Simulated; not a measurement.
# Simulated STM of O2 on honeycomb SiC, top site, part 2 of 3

What would an STM show on O2 on honeycomb SiC, top site at several biases?

Plane-wave DFT, PBE-D3(BJ), built-in PAW (the session's first sound run).

So far. Step 2 (Relaxation): The gap is 0.48 eV.

## 3. Band densities for the images

This step: plane-wave DFT, PBE-D3(BJ), built-in PAW; Tersoff-Hamann images.

In the Tersoff-Hamann model the current follows the density of the states between the Fermi level and the bias, at the tip's place. That density is a faint tail, so the mesh is dense, empty bands are added and converged tightly, and narrow windows give the spectrum.

File input.yaml:

```yaml
crystal:
  lattice:
    - [9.3, 0.0, 0.0]
    - [-4.65, 8.0540362552, 0.0]
    - [0.0, 0.0, 20.1]
  atoms:
    - { symbol: Si, position: [0.11111111, 0.22222222, 0.4228855721] }
    - { symbol: Si, position: [0.1112200114, 0.5555143934, 0.4228703311] }
    - { symbol: Si, position: [0.1111612478, 0.8888893707, 0.4229924426] }
    - { symbol: C, position: [0.2222676645, 0.1111163526, 0.4225632096] }
    - { symbol: C, position: [0.222195363, 0.444390726, 0.4222671566] }
    - { symbol: C, position: [0.2222330839, 0.7777647746, 0.4229525924] }
    - { symbol: Si, position: [0.444478878, 0.2222491618, 0.4229573808] }
    - { symbol: Si, position: [0.444294382, 0.5555143934, 0.4228703311] }
    - { symbol: Si, position: [0.4444428179, 0.8888856358, 0.4229677448] }
    - { symbol: C, position: [0.555565675, 0.11113135, 0.4229791968] }
    - { symbol: C, position: [0.5555449658, 0.4444734691, 0.4231975277] }
    - { symbol: C, position: [0.5555316906, 0.7777647746, 0.4229525924] }
    - { symbol: Si, position: [0.7777702838, 0.2222491618, 0.4229573808] }
    - { symbol: Si, position: [0.7777867131, 0.5555734261, 0.4233175461] }
    - { symbol: Si, position: [0.7777281229, 0.8888893707, 0.4229924426] }
    - { symbol: C, position: [0.8888486881, 0.1111163526, 0.4225632096] }
    - { symbol: C, position: [0.8889285033, 0.4444734691, 0.4231975277] }
    - { symbol: C, position: [0.8889197137, 0.7778394275, 0.4231726032] }
    - { symbol: O, position: [0.1749933564, 0.3499867127, 0.5995996503], spin: 1.0 }
    - { symbol: O, position: [0.105898346, 0.211796692, 0.5744696576] }
magnetization:
  spin_polarized: true
kpoints:
  mp_grid: { grid: [12, 12, 1] }
hamiltonian:
  xc: pbe
  dispersion: d3bj
scf:
  occupations: { method: fermi_dirac, width: 0.05 }
  convergence: { dr2_threshold: 1.0e-09 }
  n_extra_bands: 30
efield:
  axis: 3
  dipole_correction: true
  ramp_position: 0.97
  ramp_width: 0.06
output:
  band_densities:
    - { e_range: [-1.0, 0] }
    - { e_range: [-1.5, 0] }
    - { e_range: [-2.5, 0] }
    - { e_range: [0, 1.0] }
    - { e_range: [0, 1.5] }
    - { e_range: [0, 2.5] }
    - { e_range: [-3.0, -2.8] }
    - { e_range: [-2.8, -2.6] }
    - { e_range: [-2.6, -2.4] }
    - { e_range: [-2.4, -2.2] }
    - { e_range: [-2.2, -2.0] }
    - { e_range: [-2.0, -1.8] }
    - { e_range: [-1.8, -1.6] }
    - { e_range: [-1.6, -1.4] }
    - { e_range: [-1.4, -1.2] }
    - { e_range: [-1.2, -1.0] }
    - { e_range: [-1.0, -0.8] }
    - { e_range: [-0.8, -0.6] }
    - { e_range: [-0.6, -0.4] }
    - { e_range: [-0.4, -0.2] }
    - { e_range: [-0.2, 0.0] }
    - { e_range: [0.0, 0.2] }
    - { e_range: [0.2, 0.4] }
    - { e_range: [0.4, 0.6] }
    - { e_range: [0.6, 0.8] }
    - { e_range: [0.8, 1.0] }
    - { e_range: [1.0, 1.2] }
    - { e_range: [1.2, 1.4] }
    - { e_range: [1.4, 1.6] }
    - { e_range: [1.6, 1.8] }
    - { e_range: [1.8, 2.0] }
    - { e_range: [2.0, 2.2] }
    - { e_range: [2.2, 2.4] }
    - { e_range: [2.4, 2.6] }
    - { e_range: [2.6, 2.8] }
    - { e_range: [2.8, 3.0] }
  band_residual_tolerance: 0.0001
  dos: { projected: true, e_range: [-5, 4] }
  write_potential: true
  write_density: true
  volumetric_format: npy
```

Run with:

```console
$ dft run input.yaml --threads 4 --pin off --max-ram 6144MiB --backend cpu --events-out ev --progress --plain --runs-dir out
```

Numbers of over 12 decimals in the logs are rounded to 6 here.

The log of the run:

```text
[...]
Crystal: 20 atoms, lattice volume = 1505.541 Å³
Basis set: ecut = 420 eV, 29371 PW (Γ)
Bands: 72, of which v1, the nominal top of the filled ones, is band 42 counted from 1 (41 counted from 0)
Symmetry: 2 space group operations
k-points: 43 of 144 (time reversal used)
[...]
Starting moments: Σ|m| = 1 μB on 1 of 20 sites
[...]
SCF iter   1: F=—  HF=-9131.836222 eV  |F-HF|=—  |Δ(HF+E_count)|=         —  Δρ=3.36e-2 (↑3.36e-2 ↓3.21e-2)  dr2=8.44e1  dr2_m=1.20e0  M=1.998 μB ∫|m|=2.008 μB  β_m=1.00  ethr=3.10e-3  p=-0.000 e·Å  D=-2.21e-9 V/Å  ΔV_dip=0.00 eV  dr2_dipole=2.80e-3  V_vac-E_F(+/−)=6.68/6.68 eV  ⟨swp⟩=9.2  Hψ=35962  notcnv=0  defer=333
[...]
SCF iter  18: F=-9107.615433 eV  HF=-9107.615433 eV  |F-HF|=1.52e-9  |Δ(HF+E_count)|=   2.30e-8  Δρ=5.10e-8 (↑4.65e-8 ↓5.10e-8)  dr2=5.48e-11  dr2_m=5.85e-12  M=1.997 μB ∫|m|=2.058 μB  ethr=1.01e-12  p=-0.037 e·Å  D=-4.47e-3 V/Å  ΔV_dip=0.09 eV  dr2_dipole=7.77e-14  V_vac-E_F(+/−)=4.94/4.85 eV  ⟨swp⟩=5.5  Hψ=19738  notcnv=0
SCF 1 converged in 18 iterations: F = -9107.615433 eV  dr2 = 5.48e-11
[...]
WARN: The input density's exchange-correlation potential varies sharply where the density is thin. Do not read a vacuum level from v_tot or v_xc, or from such a field of the output density. On a cell that repeats whose density bears no net charge and no dipole along the vacuum's axis use v_es (v_loc + v_h of the components); under efield.dipole_correction with no amplitude use v_es + v_field, which holds any external [...]
this state was not tested for a lower state beside it, because the mixer in use, unlike msr1, does not test its closes by its own steps (another_mixer; see scf.mixing.algorithm and scf.lower_state_search)
SCF converged after 18 iterations
the last check of whether an eigenvalue changes by more than its tolerance under the output density was not made (no_room)
Magnetization: 1.9966 μB (42.9983 up, 41.0017 down)
Absolute magnetization: 2.0588 μB (∫|ρ↑−ρ↓|, with the PAW one-centre terms)
[...]
Per-site moments (μB) at R_I (Å): [(-0.000663969, 0.738126), (-6.987002885157246e-5, 0.737894), (4.15962471467432e-6, 0.738201), (0.0085771, 0.738257), (-0.000218469, 0.737894), (0.000813706, 0.738201), (4.6299287328090435e-6, 0.738228), (-6.987002885158874e-5, 0.737894), (2.7542100953798244e-5, 0.738245), (0.00109321, 0.738228), (0.00203497, 0.738296), (0.000813706, 0.738201), (4.629928732803948e-6, 0.738228), (-4.6357019346464816e-5, 0.738352), (4.159624714692284e-6, 0.738201), (0.0085771, 0.738257), (0.00203497, 0.738296), (0.00269235, 0.738352), (0.549575, 0.504176), (0.542313, 0.504176)]
Free energy (F): -9107.615433 eV
[...]
Internal energy: -9107.613233 eV  (E = F + TS)
E sigma→0 (E₀):  -9107.614333 eV
Entropy (-TS):   -0.002200 eV (-0.110 meV/atom)
Fermi energy:    -2.951720 eV
Dipole field:    D = -0.004468 V/Å  (p = -0.037174 e·Å, saw-weighted, corrected)
Work function:   Φ+ = 4.9381 eV   Φ− = 4.8483 eV
[...]
--- Band table (eV; the first three rows and the last of 86) ---
  k-point 0 ↑: bands = [... 38 lower, -4.7141, -4.4829, -4.4828, -3.1467, -3.1444, -0.5917, -0.5620, -0.0293, ... 26 higher]
  k-point 1 ↑: bands = [... 38 lower, -4.6663, -4.5421, -4.4987, -3.1789, -3.1760, -0.5706, -0.5413, -0.0068, ... 26 higher]
  k-point 2 ↑: bands = [... 38 lower, -4.7055, -4.5447, -4.4868, -3.2709, -3.2664, -0.5099, -0.4819, 0.0575, ... 26 higher]
  k-point 42 ↓: bands = [... 38 lower, -3.8917, -3.8840, -3.5769, -2.6559, -2.5869, -0.5044, -0.4092, -0.3660, ... 26 higher]
--- Band densities, each state counted as filled ---
  window                                       electrons  max residual (eV)  cut levels
  e_range: [-1, 0]                   2.423611 + 2.284722             3.6e-6           0
  e_range: [-1.5, 0]                 3.909722 + 3.826389             3.7e-6           0
  e_range: [-2.5, 0]                10.381944 + 8.423611             3.7e-6           0
  e_range: [0, 1]                    0.000000 + 2.000000             1.5e-5           0
  e_range: [0, 1.5]                  0.000000 + 2.000000             1.5e-5           0
  e_range: [0, 2.5]                  1.076389 + 2.993056             4.3e-5           0
  e_range: [-3, -2.8]                1.333333 + 1.333333             3.0e-6           0
  e_range: [-2.8, -2.6]              1.208333 + 1.208333             2.4e-6           0
  e_range: [-2.6, -2.4]              1.027778 + 0.916667             2.9e-6           0
  e_range: [-2.4, -2.2]              1.020833 + 1.041667             2.6e-6           0
  e_range: [-2.2, -2]                1.020833 + 0.819444             3.3e-6           0
  e_range: [-2, -1.8]                2.465278 + 1.055556             3.6e-6           0
  e_range: [-1.8, -1.6]              0.979167 + 0.708333             3.3e-6           0
  e_range: [-1.6, -1.4]              0.791667 + 0.763889             2.2e-6           0
  e_range: [-1.4, -1.2]              0.541667 + 0.569444             2.2e-6           0
  e_range: [-1.2, -1]                0.694444 + 0.805556             3.7e-6           0
  e_range: [-1, -0.8]                1.159722 + 1.020833             3.6e-6           0
  e_range: [-0.8, -0.6]              0.541667 + 0.541667             3.4e-6           0
  e_range: [-0.6, -0.4]              0.375000 + 0.375000             2.5e-6           0
  e_range: [-0.4, -0.2]              0.333333 + 0.333333             2.4e-6           0
  e_range: [-0.2, 0]                 0.013889 + 0.013889             2.3e-6           0
  e_range: [0, 0.2]                  0.000000 + 0.000000                  -           0
  e_range: [0.2, 0.4]                0.000000 + 2.000000             1.5e-5           0
  e_range: [0.4, 0.6]                0.000000 + 0.000000                  -           0
  e_range: [0.6, 0.8]                0.000000 + 0.000000                  -           0
  e_range: [0.8, 1]                  0.000000 + 0.000000                  -           0
  e_range: [1, 1.2]                  0.000000 + 0.000000                  -           0
  e_range: [1.2, 1.4]                0.000000 + 0.000000                  -           0
  e_range: [1.4, 1.6]                0.000000 + 0.000000                  -           0
  e_range: [1.6, 1.8]                0.000000 + 0.000000                  -           0
  e_range: [1.8, 2]                  0.000000 + 0.000000                  -           0
  e_range: [2, 2.2]                  0.000000 + 0.000000                  -           0
  e_range: [2.2, 2.4]                0.229167 + 0.222222             4.2e-5           0
  e_range: [2.4, 2.6]                1.513889 + 1.395833             4.5e-5           0
  e_range: [2.6, 2.8]                0.625000 + 0.625000             4.6e-5           0
  e_range: [2.8, 3]                  0.736111 + 0.819444             4.3e-5           0
```

Elapsed: 8.1 min, on 4 threads of Arm Neoverse V2, shared host; peak memory 5.4 GiB.

This step gave:

```
total moment                   : 1.997 μB
dipole along the normal        : -0.03717 e·Å
decay constant at -1 V         : 1.396 Å⁻¹
decay constant at -1.5 V       : 1.421 Å⁻¹
decay constant at -2.5 V       : 1.511 Å⁻¹
decay constant at +1 V         : 1.298 Å⁻¹
decay constant at +1.5 V       : 1.298 Å⁻¹
decay constant at +2.5 V       : 1.274 Å⁻¹
step between the vacuum levels : 0.08981 eV
```

Tip height over the top atom over a1 and a2. Constant current at the density 1.407e-08 e/Å^3, sample bias +2.5 V, tip polarisation 0.4 along the up spin.

Ten even steps from '_' (2.61 Å) to '@' (5.75 Å):
```
======--------::....____....::--------======
========----::::....__....::::----==========
========----::::........::::----============
======--------------------------============
============================================
--====++++++**********++++++====------------
==++++******########******++++==----------==
++****######%%%%%%######****++==--------==++
**####%%%%%%%%%%%%%%%%####**++==------==++**
####%%%%%%@@@@@@%%%%%%####**++==----==++****
##%%%%@@@@@@@@@@@@%%%%####**++==--==++****##
%%%%@@@@@@@@@@@@@@%%%%####**++==--==++**##%%
%%@@@@@@@@@@@@@@@@%%%%##**++==--==++**##%%%%
@@@@@@@@@@@@@@@@@@%%####**++======++**##%%%%
@@@@@@@@@@@@@@@@%%%%##**++==--==++**####%%@@
@@@@@@@@@@@@@@%%%%##**++==----==++**##%%%%@@
%%@@@@@@@@%%%%%%##**++==--::--==++**####%%%%
%%%%%%%%%%%%####**++==--::::::==++****##%%%%
############**++==--::......::--==++****####
********++====--::::..____..::::----==++++**
::::::::::::::::::..______..::::::::::::::::
--------------::::..______..::::------------
```
Columns: a1 from 0 to 0.984; rows upwards: a2 from 0 to 0.984.

Tip height over the top atom over a1 and a2. Constant current at the density 3.966e-10 e/Å^3, sample bias -1.5 V.

Ten even steps from '_' (3.39 Å) to '@' (5.72 Å):
```
==------::..____________________..::------==
------::::..__________________..::::--------
----::::....________________....::::--------
--::::..........................::::--------
::::......::::::::::::::::......::::::::::::
....::::----==========----::::....::::::::..
..::--==++++++****++++++==--::..............
::==++++****######****++++==::............::
==++**######%%%%######**++==--::..____..::==
++**##%%%%%%%%%%%%%%##**++==--....__..::==++
**##%%%%@@@@@@@@%%%%##**++==--......::==++**
##%%%%@@@@@@@@@@%%%%##**++==::....::--++**##
%%%%@@@@@@@@@@@@%%%%##**++--::....--==**##%%
%%@@@@@@@@@@@@@@%%####++==::....::--++**##%%
%%@@@@@@@@@@@@%%%%##**==--......::==++####%%
%%@@@@@@@@@@%%%%##**++--::..__..--==**##%%%%
%%@@@@@@@@%%%%##**++--::..____..--==**####%%
%%%%%%%%%%####**==--..________..::==++**##%%
##########**++==::..____________::--++****##
********++==--..__________________::==++++**
++++====--::..____________________..--======
====----::..____________________..::----====
```
Columns: a1 from 0 to 0.984; rows upwards: a2 from 0 to 0.984.

Tip height over the top atom over a1 and a2. Constant current at the density 2.185e-10 e/Å^3, sample bias -1 V.

Values in Å, 12 rows by 16 columns, each cell a mean:
```
4.35 4.28 4.12 3.88 3.64 3.43 3.37 3.38 3.38 3.39 3.49 3.72 3.96 4.18 4.31 4.36
4.21 4.10 3.93 3.73 3.59 3.49 3.44 3.43 3.47 3.54 3.66 3.85 4.03 4.18 4.25 4.25
3.95 3.87 3.85 3.90 3.97 4.01 4.02 4.00 3.94 3.86 3.80 3.84 3.94 4.03 4.05 4.01
3.90 4.09 4.33 4.54 4.66 4.73 4.71 4.64 4.47 4.25 3.99 3.79 3.75 3.77 3.78 3.82
4.41 4.70 4.94 5.10 5.18 5.20 5.14 5.02 4.79 4.52 4.16 3.78 3.60 3.63 3.86 4.18
4.95 5.18 5.36 5.47 5.50 5.47 5.37 5.21 4.93 4.61 4.20 3.77 3.65 3.96 4.38 4.74
5.30 5.48 5.61 5.67 5.66 5.57 5.42 5.22 4.87 4.50 4.05 3.75 3.95 4.43 4.83 5.13
5.47 5.61 5.69 5.70 5.65 5.51 5.31 5.05 4.62 4.18 3.77 3.81 4.23 4.72 5.08 5.33
5.49 5.59 5.63 5.59 5.49 5.29 5.01 4.67 4.14 3.73 3.58 3.91 4.38 4.84 5.16 5.38
5.34 5.40 5.39 5.29 5.12 4.82 4.42 4.00 3.63 3.52 3.55 3.85 4.32 4.77 5.07 5.26
4.98 4.99 4.91 4.71 4.42 3.93 3.57 3.49 3.51 3.50 3.46 3.55 3.97 4.46 4.76 4.92
4.50 4.46 4.31 4.04 3.73 3.44 3.38 3.43 3.45 3.41 3.40 3.54 3.83 4.16 4.38 4.48
```
Columns: a1 from 0 to 0.984; rows upwards: a2 from 0 to 0.984.

Tip height over the top atom over a1 and a2. Constant current at the density 4.635e-09 e/Å^3, sample bias -2.5 V, tip polarisation 0.4 along the up spin.

Values in Å, 12 rows by 16 columns, each cell a mean:
```
4.10 4.04 3.93 3.75 3.54 3.27 3.08 3.00 3.02 3.13 3.36 3.62 3.82 3.98 4.07 4.10
4.10 4.01 3.86 3.67 3.50 3.33 3.22 3.19 3.27 3.40 3.58 3.79 3.95 4.08 4.13 4.13
3.88 3.84 3.84 3.89 3.94 3.98 3.98 3.97 3.91 3.84 3.79 3.80 3.86 3.92 3.94 3.91
3.90 4.12 4.35 4.55 4.66 4.71 4.70 4.64 4.48 4.28 4.03 3.77 3.65 3.63 3.67 3.78
4.44 4.72 4.94 5.09 5.16 5.18 5.12 5.02 4.80 4.55 4.19 3.76 3.50 3.54 3.85 4.21
4.95 5.17 5.34 5.44 5.48 5.44 5.35 5.20 4.93 4.63 4.21 3.72 3.58 3.94 4.40 4.75
5.29 5.46 5.58 5.64 5.63 5.55 5.41 5.21 4.88 4.51 4.03 3.69 3.92 4.43 4.84 5.13
5.45 5.58 5.66 5.67 5.62 5.49 5.30 5.05 4.63 4.18 3.72 3.77 4.23 4.72 5.08 5.32
5.46 5.55 5.59 5.55 5.46 5.27 5.00 4.67 4.12 3.62 3.44 3.88 4.39 4.84 5.15 5.35
5.28 5.34 5.33 5.23 5.07 4.78 4.37 3.89 3.34 3.12 3.21 3.74 4.29 4.73 5.02 5.20
4.74 4.75 4.66 4.45 3.91 3.46 3.19 3.01 2.98 2.98 2.97 3.11 3.41 4.12 4.50 4.67
3.90 3.88 3.79 3.64 3.46 3.24 3.06 2.99 2.99 3.02 3.14 3.35 3.54 3.71 3.83 3.89
```
Columns: a1 from 0 to 0.984; rows upwards: a2 from 0 to 0.984.

Density over a1 and a2. Constant height 5 Å over the top atom, sample bias -2.5 V.

Ten even steps from '_' (0.00 × 1e-8 e/Å³) to '@' (3.00 × 1e-8 e/Å³):
```
____________________________________________
____________________________________________
____________________________________________
____________________________________________
____________________________________________
____________________________________________
____________________________________________
__________..........________________________
______....::::::::....______________________
__....::----------::....____________________
....::====++++====::....____________________
..--==**######**==--....__________________..
::==**%%@@@@%%**==::..__________________..::
--++##@@@@@@##++--::..________________....--
==**%%@@@@%%**==::..__________________..::--
==++######++==::..____________________..::--
--==++++==--::..______________________..::--
::------::....________________________....::
..........________________________________..
____________________________________________
____________________________________________
____________________________________________
```
Columns: a1 from 0 to 0.984; rows upwards: a2 from 0 to 0.984.

Table of local density of states 4 A over the top atom by energy, zero at the Fermi level of the run, which the smearing sets inside the gap; values in e/(Å³ eV):

| energy (eV) | mean over the cell | over O (atom 19) |
| --- | --- | --- |
| -2.90 | 1.5e-9 | 1.6e-8 |
| -2.70 | 2.2e-9 | 2.4e-8 |
| -2.50 | 3.6e-9 | 4.0e-8 |
| -2.30 | 7.4e-9 | 8.1e-8 |
| -2.10 | 3.3e-8 | 3.4e-7 |
| -1.90 | 2.1e-7 | 1.9e-6 |
| -1.70 | 3.9e-8 | 3.8e-7 |
| -1.50 | 1.3e-8 | 1.2e-7 |
| -1.30 | 5.8e-9 | 5.4e-8 |
| -1.10 | 5.6e-9 | 5.2e-8 |
| -0.90 | 8.0e-9 | 7.3e-8 |
| -0.70 | 3.7e-9 | 3.4e-8 |
| -0.50 | 2.7e-9 | 2.4e-8 |
| -0.30 | 2.4e-9 | 1.9e-8 |
| -0.10 | 9.1e-11 | 6.3e-10 |
| 0.10 | 0 | 0 |
| 0.30 | 1.2e-6 | 1.0e-5 |
| 0.50 | 0 | 0 |
| 0.70 | 0 | 0 |
| 0.90 | 0 | 0 |
| 1.10 | 0 | 0 |
| 1.30 | 0 | 0 |
| 1.50 | 0 | 0 |
| 1.70 | 0 | 0 |
| 1.90 | 0 | 0 |
| 2.10 | 0 | 0 |
| 2.30 | 1.0e-8 | 4.6e-8 |
| 2.50 | 1.3e-7 | 5.7e-7 |
| 2.70 | 7.6e-8 | 3.0e-7 |
| 2.90 | 2.4e-6 | 3.3e-6 |

[end of part 2 of 3]

[Logs are printed without paths, hosts, clocks, repeated set-up lines and the standing remarks that a program may print on its own settings, such as how far it seeks lower states.]

[Hosts, paths, dates, database ids (printed as entryN), source tags and the programs' standing remarks are cut or masked in the printed files.]
